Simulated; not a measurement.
## Simulated STM of Pd(110)-(1x2) missing row

Wanted: filled- and empty-state images of Pd(110)-(1x2) missing row.

Calculated with an electronic-structure code; plane-wave DFT, PBE, built-in PAW, in the first sound run; inputs show where later runs differ.

Report form: the programs' logs are mostly left out.

## (1) The starting structure

The cell holds 9 atoms: 9 Pd. Cell: a = 7.780 Å, b = 2.751 Å, c = 22.501 Å, α = 90.0°, β = 90.0°, γ = 90.0°. Vacuum lies along c.

## (2) Relaxing the slab

The structure is relaxed first, because levels and dipoles at a surface follow the positions of the outer atoms.

File input.yaml:

```yaml
crystal:
  lattice:
    - [7.78, 0.0, 0.0]
    - [0.0, 2.7506453788, 0.0]
    - [0.0, 0.0, 22.5012907576]
  atoms:
    - { symbol: Pd, position: [0.0, 0.0, 0.377756107] }
    - { symbol: Pd, position: [0.5, 0.0, 0.377756107] }
    - { symbol: Pd, position: [0.25, 0.5, 0.4388780535] }
    - { symbol: Pd, position: [0.75, 0.5, 0.4388780535] }
    - { symbol: Pd, position: [0.0, 0.0, 0.5] }
    - { symbol: Pd, position: [0.5, 0.0, 0.5] }
    - { symbol: Pd, position: [0.25, 0.5, 0.5611219465] }
    - { symbol: Pd, position: [0.75, 0.5, 0.5611219465] }
    - { symbol: Pd, position: [0.0, 0.0, 0.622243893] }
kpoints:
  mp_grid: { grid: [4, 10, 1] }
hamiltonian:
  xc: pbe
scf:
  occupations: { method: fermi_dirac, width: 0.1 }
  convergence: { dr2_threshold: 1.0e-08 }
efield:
  axis: 3
  dipole_correction: true
  ramp_position: 0.97
  ramp_width: 0.06
relax:
  f_tol: 0.015
  max_steps: 90
  constraints: [{ sites: [0, 1, 2, 3] }]
output:
  write_potential: true
  write_density: true
  volumetric_format: npy
```

The run is started by

```
dft run input.yaml --threads 4 --pin off --max-ram 6144MiB --backend cpu --events-out ev --progress --plain --runs-dir out
```

Wall time 87 s (4 threads of Arm Neoverse V1, shared host); peak memory 1.4 GiB; 5.7 min of CPU time.

Step by step:

```csv
step,energy less that of the first step (eV),largest force component (eV/Å)
1,0.0000,0.5118
2,-0.0702,0.0786
3,-0.0734,0.0095
```

The run keeps the 4 symmetry operations that it works with, so distortions that break them were not tested.

The atoms that moved most (Å):

```csv
atom,dx,dy,dz,length
Pd7,0.048,0.000,0.098,0.109
Pd8,-0.048,0.000,0.098,0.109
Pd6,0.000,0.000,0.089,0.089
Pd9,0.000,0.000,-0.027,0.027
Pd5,0.000,0.000,0.010,0.010
```

This step gave:

```
energy at zero smearing        : -62751.3930 eV
work function, upper face      : 4.951 eV
work function, lower face      : 4.827 eV
dipole along the normal        : -0.01465 e·Å
step between the vacuum levels : 0.1239 eV
```

The relaxation took 3 steps and lowered the energy by 0.073 eV; the largest force on the free atoms ends at 0.0095 eV/Å.

The work function of the upper face is 4.95 eV.

## (3) Band densities for the images

This step: plane-wave DFT, PBE, built-in PAW; Tersoff-Hamann images.

In the Tersoff-Hamann model the current follows the density of the states between the Fermi level and the bias, at the tip's place. That density is a faint tail, so the mesh is dense, empty bands are added and converged tightly, and narrow windows give the spectrum.

File input.yaml:

```yaml
crystal:
  lattice:
    - [7.78, 0.0, 0.0]
    - [0.0, 2.7506453788, 0.0]
    - [0.0, 0.0, 22.5012907576]
  atoms:
    - { symbol: Pd, position: [0.0, 0.0, 0.377756107] }
    - { symbol: Pd, position: [0.5, 0.0, 0.377756107] }
    - { symbol: Pd, position: [0.25, 0.5, 0.4388780535] }
    - { symbol: Pd, position: [0.75, 0.5, 0.4388780535] }
    - { symbol: Pd, position: [0.0, 0.0, 0.5004589259] }
    - { symbol: Pd, position: [0.5, 0.0, 0.5039436023] }
    - { symbol: Pd, position: [0.2561257632, 0.5, 0.5654789258] }
    - { symbol: Pd, position: [0.7438742368, 0.5, 0.5654789258] }
    - { symbol: Pd, position: [0.0, 0.0, 0.6210240433] }
kpoints:
  mp_grid: { grid: [8, 22, 1] }
hamiltonian:
  xc: pbe
scf:
  occupations: { method: fermi_dirac, width: 0.05 }
  convergence: { dr2_threshold: 1.0e-09 }
  n_extra_bands: 20
efield:
  axis: 3
  dipole_correction: true
  ramp_position: 0.97
  ramp_width: 0.06
output:
  band_densities:
    - { e_range: [-0.05, 0] }
    - { e_range: [-0.4, 0] }
    - { e_range: [-1.2, 0] }
    - { e_range: [0, 0.05] }
    - { e_range: [0, 0.4] }
    - { e_range: [0, 1.2] }
    - { e_range: [-2.0, -1.8] }
    - { e_range: [-1.8, -1.6] }
    - { e_range: [-1.6, -1.4] }
    - { e_range: [-1.4, -1.2] }
    - { e_range: [-1.2, -1.0] }
    - { e_range: [-1.0, -0.8] }
    - { e_range: [-0.8, -0.6] }
    - { e_range: [-0.6, -0.4] }
    - { e_range: [-0.4, -0.2] }
    - { e_range: [-0.2, 0.0] }
    - { e_range: [0.0, 0.2] }
    - { e_range: [0.2, 0.4] }
    - { e_range: [0.4, 0.6] }
    - { e_range: [0.6, 0.8] }
    - { e_range: [0.8, 1.0] }
    - { e_range: [1.0, 1.2] }
    - { e_range: [1.2, 1.4] }
    - { e_range: [1.4, 1.6] }
    - { e_range: [1.6, 1.8] }
    - { e_range: [1.8, 2.0] }
  band_residual_tolerance: 0.0001
  dos: { projected: true, e_range: [-5, 4] }
  write_potential: true
  write_density: true
  volumetric_format: npy
```

Run time: 2.8 min. Hardware: 4 threads; peak memory 3.2 GiB.

Numbers from this step:

```yaml
energy_at_zero_smearing: -62751.3328 eV
work_function_upper_face: 4.967 eV
work_function_lower_face: 4.845 eV
dipole_along_the_normal: -0.01441 e·Å
decay_constant_at_minus_0p05_v: 1.298 Å⁻¹
decay_constant_at_minus_0p4_v: 1.281 Å⁻¹
decay_constant_at_minus_1p2_v: 1.296 Å⁻¹
decay_constant_at_plus_0p05_v: 1.282 Å⁻¹
decay_constant_at_plus_0p4_v: 1.235 Å⁻¹
decay_constant_at_plus_1p2_v: 1.077 Å⁻¹
step_between_the_vacuum_levels: 0.1219 eV
```

Tip height over the top atom over a1 and a2. Constant current at the density 4.953e-06 e/Å^3, sample bias +0.05 V.

Values in Å, 12 rows by 16 columns, each cell a mean:
```
3.45 3.39 3.26 3.02 2.70 2.32 2.00 1.82 1.78 1.88 2.12 2.47 2.84 3.14 3.32 3.42
3.43 3.37 3.24 3.00 2.68 2.33 2.02 1.85 1.80 1.90 2.13 2.46 2.82 3.12 3.30 3.40
3.39 3.34 3.21 2.97 2.66 2.33 2.05 1.88 1.83 1.93 2.16 2.46 2.80 3.09 3.27 3.37
3.35 3.29 3.17 2.94 2.64 2.33 2.08 1.91 1.86 1.97 2.18 2.45 2.77 3.05 3.22 3.33
3.32 3.26 3.13 2.91 2.62 2.34 2.10 1.93 1.88 1.99 2.19 2.44 2.74 3.02 3.19 3.29
3.30 3.24 3.12 2.89 2.61 2.34 2.11 1.94 1.89 2.00 2.20 2.44 2.73 3.00 3.17 3.27
3.31 3.25 3.12 2.90 2.62 2.34 2.10 1.94 1.89 2.00 2.19 2.44 2.74 3.01 3.18 3.28
3.34 3.28 3.15 2.93 2.63 2.34 2.09 1.92 1.87 1.98 2.18 2.45 2.76 3.04 3.21 3.31
3.38 3.32 3.19 2.96 2.65 2.33 2.06 1.89 1.85 1.95 2.17 2.45 2.78 3.07 3.25 3.35
3.42 3.36 3.23 2.99 2.68 2.33 2.03 1.86 1.81 1.91 2.14 2.46 2.81 3.11 3.29 3.39
3.44 3.38 3.25 3.01 2.69 2.32 2.00 1.83 1.79 1.88 2.12 2.47 2.83 3.13 3.31 3.41
3.45 3.39 3.26 3.03 2.70 2.32 1.99 1.81 1.77 1.87 2.11 2.47 2.84 3.14 3.32 3.43
```
Columns: a1 from 0 to 0.963; rows upwards: a2 from 0 to 0.95.

Tip height over the top atom over a1 and a2. Constant current at the density 4.103e-05 e/Å^3, sample bias -0.4 V.

Ten even steps from '_' (1.89 Å) to '@' (3.42 Å):
```
@@@@@@@@%%##**++==::..____________..::==++**##%%@@@@@@
@@@@@@@@%%##**++==::....________....::==++**##%%@@@@@@
@@@@@@@@%%##**++==::....________....::==++**##%%@@@@@@
@@@@@@@@%%##**++==::....________....::==++**##%%@@@@@@
@@@@@@%%%%##**++==::::..________..::::==++**##%%%%@@@@
@@@@@@%%%%##**++==::::..________..::::==++**##%%%%@@@@
@@@@@@%%%%##**++==::::..________..::::==++**##%%%%@@@@
@@@@@@%%%%##**++==::::..________..::::==++**##%%%%@@@@
@@@@@@%%%%##**++--::::..________..::::--++**##%%%%@@@@
@@@@@@%%####**++--::::..________..::::--++**####%%@@@@
@@@@@@%%%%##**++--::::..________..::::--++**##%%%%@@@@
@@@@@@%%%%##**++==::::..________..::::==++**##%%%%@@@@
@@@@@@%%%%##**++==::::..________..::::==++**##%%%%@@@@
@@@@@@%%%%##**++==::::..________..::::==++**##%%%%@@@@
@@@@@@%%%%##**++==::::..________..::::==++**##%%%%@@@@
@@@@@@@@%%##**++==::....________....::==++**##%%@@@@@@
@@@@@@@@%%##**++==::....________....::==++**##%%@@@@@@
@@@@@@@@%%##**++==::....________....::==++**##%%@@@@@@
@@@@@@@@%%##**++==::..____________..::==++**##%%@@@@@@
@@@@@@@@%%##**++==::..____________..::==++**##%%@@@@@@
```
Columns: a1 from 0 to 0.963; rows upwards: a2 from 0 to 0.95.

Tip height over the top atom over a1 and a2. Constant current at the density 1.272e-04 e/Å^3, sample bias -1.2 V.

Values in Å, 12 rows by 16 columns, each cell a mean:
```
3.37 3.33 3.22 3.02 2.77 2.49 2.21 2.01 1.96 2.08 2.32 2.60 2.88 3.12 3.27 3.35
3.37 3.32 3.21 3.02 2.77 2.49 2.21 2.02 1.97 2.09 2.33 2.60 2.87 3.11 3.26 3.34
3.35 3.30 3.20 3.00 2.76 2.49 2.22 2.03 1.98 2.10 2.33 2.59 2.86 3.10 3.25 3.33
3.34 3.29 3.18 2.99 2.75 2.49 2.23 2.05 2.00 2.11 2.33 2.59 2.85 3.08 3.23 3.32
3.33 3.28 3.17 2.98 2.74 2.48 2.23 2.06 2.01 2.12 2.34 2.58 2.84 3.07 3.22 3.30
3.32 3.27 3.16 2.97 2.74 2.48 2.24 2.06 2.01 2.12 2.34 2.58 2.84 3.06 3.21 3.30
3.32 3.27 3.17 2.98 2.74 2.48 2.24 2.06 2.01 2.12 2.34 2.58 2.84 3.07 3.21 3.30
3.33 3.28 3.18 2.98 2.74 2.49 2.23 2.05 2.00 2.11 2.33 2.59 2.85 3.08 3.22 3.31
3.35 3.30 3.19 3.00 2.75 2.49 2.22 2.04 1.99 2.10 2.33 2.59 2.86 3.09 3.24 3.33
3.36 3.31 3.20 3.01 2.76 2.49 2.22 2.02 1.97 2.09 2.33 2.60 2.87 3.11 3.25 3.34
3.37 3.32 3.22 3.02 2.77 2.49 2.21 2.01 1.96 2.08 2.33 2.60 2.88 3.12 3.26 3.35
3.38 3.33 3.22 3.03 2.78 2.49 2.21 2.01 1.95 2.08 2.32 2.60 2.88 3.12 3.27 3.36
```
Columns: a1 from 0 to 0.963; rows upwards: a2 from 0 to 0.95.

Tip height over the top atom over a1 and a2. Constant current at the density 2.616e-06 e/Å^3, sample bias -1.2 V.

Values in Å, 12 rows by 16 columns, each cell a mean:
```
4.79 4.76 4.68 4.55 4.39 4.19 3.97 3.80 3.76 3.86 4.06 4.27 4.46 4.62 4.72 4.78
4.79 4.76 4.68 4.55 4.38 4.19 3.97 3.80 3.76 3.86 4.06 4.27 4.46 4.61 4.71 4.77
4.79 4.75 4.68 4.55 4.38 4.19 3.97 3.80 3.76 3.86 4.06 4.26 4.45 4.61 4.71 4.77
4.78 4.75 4.67 4.54 4.38 4.18 3.97 3.80 3.76 3.86 4.06 4.26 4.45 4.61 4.71 4.77
4.78 4.75 4.67 4.54 4.37 4.18 3.97 3.81 3.76 3.86 4.06 4.26 4.45 4.60 4.70 4.76
4.78 4.74 4.67 4.54 4.37 4.18 3.97 3.81 3.76 3.86 4.06 4.26 4.44 4.60 4.70 4.76
4.78 4.74 4.67 4.54 4.37 4.18 3.97 3.81 3.76 3.86 4.06 4.26 4.44 4.60 4.70 4.76
4.78 4.75 4.67 4.54 4.38 4.18 3.97 3.81 3.76 3.86 4.06 4.26 4.45 4.61 4.71 4.77
4.78 4.75 4.68 4.55 4.38 4.18 3.97 3.80 3.76 3.86 4.06 4.26 4.45 4.61 4.71 4.77
4.79 4.75 4.68 4.55 4.38 4.19 3.97 3.80 3.76 3.86 4.06 4.27 4.45 4.61 4.71 4.77
4.79 4.76 4.68 4.55 4.38 4.19 3.97 3.80 3.76 3.86 4.06 4.27 4.46 4.62 4.72 4.78
4.79 4.76 4.68 4.55 4.39 4.19 3.97 3.80 3.76 3.86 4.06 4.27 4.46 4.62 4.72 4.78
```
Columns: a1 from 0 to 0.963; rows upwards: a2 from 0 to 0.95.

Density over a1 and a2. Constant height 4.5 Å over the top atom, sample bias +0.05 V.

Ten even steps from '_' (0.11 × 1e-7 e/Å³) to '@' (2.71 × 1e-7 e/Å³):
```
@@@@%%##**==--::....________________....::--==**##%%@@
@@@@%%##**==--::....________________....::--==**##%%@@
@@@@%%##**==--::....________________....::--==**##%%@@
@@@@%%##**==--::....________________....::--==**##%%@@
@@%%%%##++==--::....________________....::--==++##%%%%
%%%%%%##++==--::....________________....::--==++##%%%%
%%%%##**++==--::....________________....::--==++**##%%
%%%%##**++==--::....________________....::--==++**##%%
%%%%##**++==--::..____________________..::--==++**##%%
%%%%##**++==--::..____________________..::--==++**##%%
%%%%##**++==--::..____________________..::--==++**##%%
%%%%##**++==--::....________________....::--==++**##%%
%%%%##**++==--::....________________....::--==++**##%%
%%%%%%##++==--::....________________....::--==++##%%%%
@@%%%%##++==--::....________________....::--==++##%%%%
@@@@%%##**==--::....________________....::--==**##%%@@
@@@@%%##**==--::....________________....::--==**##%%@@
@@@@%%##**==--::....________________....::--==**##%%@@
@@@@%%##**==--::....________________....::--==**##%%@@
@@@@%%##**++--::....________________....::--++**##%%@@
```
Columns: a1 from 0 to 0.963; rows upwards: a2 from 0 to 0.95.

Local density of states 4 A over the top atom against energy, zero at the Fermi level; values in e/(Å³ eV):

```csv
energy (eV),mean over the cell,over Pd (atom 9)
-1.90,1.1e-6,2.3e-6
-1.70,1.8e-6,3.1e-6
-1.50,4.5e-6,1.0e-5
-1.30,4.5e-6,1.1e-5
-1.10,4.9e-6,1.1e-5
-0.90,3.8e-6,8.3e-6
-0.70,1.3e-5,3.2e-5
-0.50,1.0e-5,2.2e-5
-0.30,1.1e-5,2.8e-5
-0.10,4.8e-6,1.3e-5
-0.03,4.9e-6,1.4e-5
0.03,7.7e-6,2.2e-5
0.10,4.9e-6,1.4e-5
0.30,5.9e-6,1.3e-5
0.50,2.5e-5,5.8e-5
0.70,3.8e-5,8.8e-5
0.90,4.0e-5,9.0e-5
1.10,3.8e-5,7.6e-5
1.30,3.2e-5,6.1e-5
1.50,2.4e-5,4.2e-5
1.70,3.6e-5,6.9e-5
1.90,2.6e-5,4.6e-5
```

States from -1.2 to 0 eV. Table of planar mean of the window's density by height over the top atom:

```csv
height over the top atom (Å),planar mean of the window's density (e/Å³)
1.50,0.00609
1.75,0.00320
2.00,0.00167
2.25,8.7e-4
2.50,4.6e-4
2.75,2.4e-4
3.00,1.3e-4
3.25,6.7e-5
3.50,3.5e-5
3.75,1.8e-5
4.00,9.6e-6
4.25,5.0e-6
4.50,2.6e-6
4.75,1.4e-6
5.00,7.1e-7
5.25,3.7e-7
5.50,2.0e-7
5.75,1.0e-7
6.00,5.4e-8
6.25,2.8e-8
6.50,1.5e-8
6.75,7.8e-9
7.00,4.0e-9
```

Projected DOS per atom over height of the atomic layer and energy from the Fermi level. Layers: Pd2 Pd2 Pd2 Pd2 Pd from below.

Values in states/eV, 22 rows by 5 columns, each cell a mean:
```
0.01 0.02 0.02 0.02 0.01
0.01 0.02 0.02 0.02 0.02
0.02 0.02 0.02 0.02 0.02
0.02 0.03 0.03 0.03 0.03
0.03 0.03 0.03 0.03 0.03
0.04 0.04 0.04 0.04 0.04
0.05 0.05 0.05 0.04 0.05
0.07 0.07 0.07 0.06 0.06
0.11 0.12 0.12 0.10 0.10
1.70 1.76 1.79 1.64 1.63
3.22 2.49 2.13 3.04 2.59
2.82 1.83 1.45 2.75 2.53
2.74 1.76 1.71 2.27 2.71
2.68 1.51 1.81 1.65 2.71
2.45 1.71 1.92 2.47 2.66
2.37 2.21 2.31 2.41 2.41
1.90 2.00 1.70 1.74 1.77
1.79 2.27 1.51 1.54 1.77
0.96 2.15 1.91 1.67 1.53
0.75 1.79 2.64 1.47 1.08
0.56 2.19 2.71 1.22 0.60
0.14 0.35 0.44 0.18 0.11
```
Columns: height of the atomic layer (Å) from 8.5 to 14.0 (not evenly spaced); rows upwards: energy from the Fermi level (eV) from -4.97 to 3.92.

Band density in the ca plane at fractional y = 0.000, with atoms of Pd within 0.2 Å of it.

Ten steps, logarithmic in the rise over the least value, from '0' (0.000 Å⁻³) to '9' (0.070 Å⁻³), each cell a mean:
```
00000000000236788741478887315788753100000000
00000000000123466420245643102576432000000000
00000000000012233100012320000244211000000000
00000000000001111000000100010011100000000000
00000000000000000000000000111000000000000000
00000000000000000000000000110000000000000000
00000000000001110000000000000000000000000000
00000000000012332100022222100000000000000000
00000000000013555410146564210000000000000000
00000000000013587410147885210000000000000000
00000000000012588410147874110000000000000000
00000000000013566510157775210000000000000000
00000000000012443200134343100000000000000000
00000000000001221000001111000000000000000000
00000000000000110000000000100000000000000000
00000000000000000000000000111000000000000000
00000000000000110000000000011001000000000000
00000000000011222100001210000122110000000000
00000000000123454210124532001365321000000000
00000000000135677530366765214687642100000000
00000000000246888841589998326998853100000000
```
Columns run along c (16.0 Å, from fractional 0.13 to 0.84 of the cell), rows up along a (7.8 Å). Atoms in or near the plane, at fractional coordinates: Pd at (0.38, 0.00), Pd at (0.38, 0.50), Pd at (0.50, 0.00), Pd at (0.50, 0.50), Pd at (0.62, 0.00).

Band density in the ca plane at fractional y = 0.000, with atoms of Pd within 0.2 Å of it.

Values in Å⁻³, 11 rows by 16 columns, each cell a mean:
```
0.00 0.00 0.00 0.00 0.03 0.31 0.14 0.06 0.36 0.06 0.19 0.33 0.03 0.00 0.00 0.00
0.00 0.00 0.00 0.00 0.01 0.03 0.01 0.01 0.04 0.01 0.01 0.03 0.01 0.00 0.00 0.00
0.00 0.00 0.00 0.00 0.00 0.00 0.00 0.00 0.00 0.01 0.01 0.00 0.00 0.00 0.00 0.00
0.00 0.00 0.00 0.00 0.01 0.02 0.01 0.00 0.01 0.00 0.01 0.00 0.00 0.00 0.00 0.00
0.00 0.00 0.00 0.00 0.04 0.26 0.13 0.02 0.20 0.05 0.00 0.00 0.00 0.00 0.00 0.00
0.00 0.00 0.00 0.00 0.08 0.59 0.35 0.07 0.43 0.15 0.00 0.00 0.00 0.00 0.00 0.00
0.00 0.00 0.00 0.00 0.03 0.15 0.06 0.01 0.11 0.02 0.00 0.00 0.00 0.00 0.00 0.00
0.00 0.00 0.00 0.00 0.00 0.01 0.00 0.00 0.00 0.00 0.01 0.00 0.00 0.00 0.00 0.00
0.00 0.00 0.00 0.00 0.00 0.00 0.00 0.00 0.00 0.01 0.00 0.00 0.00 0.00 0.00 0.00
0.00 0.00 0.00 0.00 0.01 0.07 0.03 0.01 0.09 0.01 0.03 0.07 0.01 0.00 0.00 0.00
0.00 0.00 0.00 0.00 0.04 0.41 0.20 0.10 0.49 0.10 0.27 0.44 0.04 0.00 0.00 0.00
```
Columns run along c (16.0 Å, from fractional 0.13 to 0.84 of the cell), rows up along a (7.8 Å). Atoms in or near the plane, at fractional coordinates: Pd at (0.38, 0.00), Pd at (0.38, 0.50), Pd at (0.50, 0.00), Pd at (0.50, 0.50), Pd at (0.62, 0.00).

(Part 1 of 2 ends here.)

[Logs are printed without paths, hosts, clocks, repeated set-up lines and the standing remarks that a program may print on its own settings, such as how far it seeks lower states.]

[Hosts, paths, dates, database ids (printed as entryN), source tags and the programs' standing remarks are cut or masked in the printed files.]
